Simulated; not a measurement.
The compound is SrMoO3 (Pm-3m).

It takes space group Pm-3m (No. 221, cubic). Conventional cell: a = 3.976 Å, b = 3.976 Å, c = 3.976 Å, α = 90.00°, β = 90.00°, γ = 90.00°. Nearest to Sr lie 12 O at 2.81 Å. Nearest to Mo lie 6 O at 1.99 Å. Nearest to O lie 2 Mo at 1.99 Å and 4 Sr at 2.81 Å. Farther neighbours and most contacts between anions are not listed.

```xyz
5
Lattice="0.0000 -3.9760 0.0000 0.0000 0.0000 3.9760 -3.9760 0.0000 0.0000" Properties=species:S:1:pos:R:3 pbc="T T T"
Sr    0.0000    0.0000    0.0000
Mo   -1.9880   -1.9880    1.9880
O     0.0000   -1.9880    1.9880
O    -1.9880   -1.9880    0.0000
O    -1.9880    0.0000    1.9880
```

 The program's search for lower electronic states was switched off, so nothing shows that the state found is the lowest. PAW set soft_2, made with PBE.

A constrained-RPA run (non-magnetic LDA; Mo t2g + anion p, bands v10 to c2, 4×4×4 mesh, medium accuracy) builds 12 functions on bands 10 eV wide, with 20.0 electrons in the window. The bare on-site interaction is 14.4 eV and the bare J 0.61 eV.

Q: What U and J survive the screening?

On the Mo t2g shell, U = 4.97 eV (35 % of the bare value), U′ = 4.08 eV, J = 0.45 eV.

The parent state is non-magnetic and the interaction static (zero frequency); U depends on the window and the orbitals, so it belongs to this model alone. A window that holds the anion p bands defines a model with explicit ligands; its U belongs to that model and is not the U of DFT+U.

Run time: 26 s on 16 threads of Intel Xeon 6975P-C (Granite Rapids), shared host (SCF and constrained RPA, LDA, SrMoO3, 5 atoms, k-mesh 8×8×8, cutoff 420 eV, screening k-mesh 4×4×4).

[Paths, hosts, dates, memory and timing lines, banners, echoed tables and standing remarks are left out of the program output.]

[Logs are printed without paths, hosts, clocks, repeated set-up lines and the standing remarks that a program may print on its own settings, such as how far it seeks lower states.]

[Runs of the session that timed out or met a known fault of the program may be left out.]

[Hosts, paths, dates, database ids (printed as entryN), source tags and the programs' standing remarks are cut or masked in the printed files.]
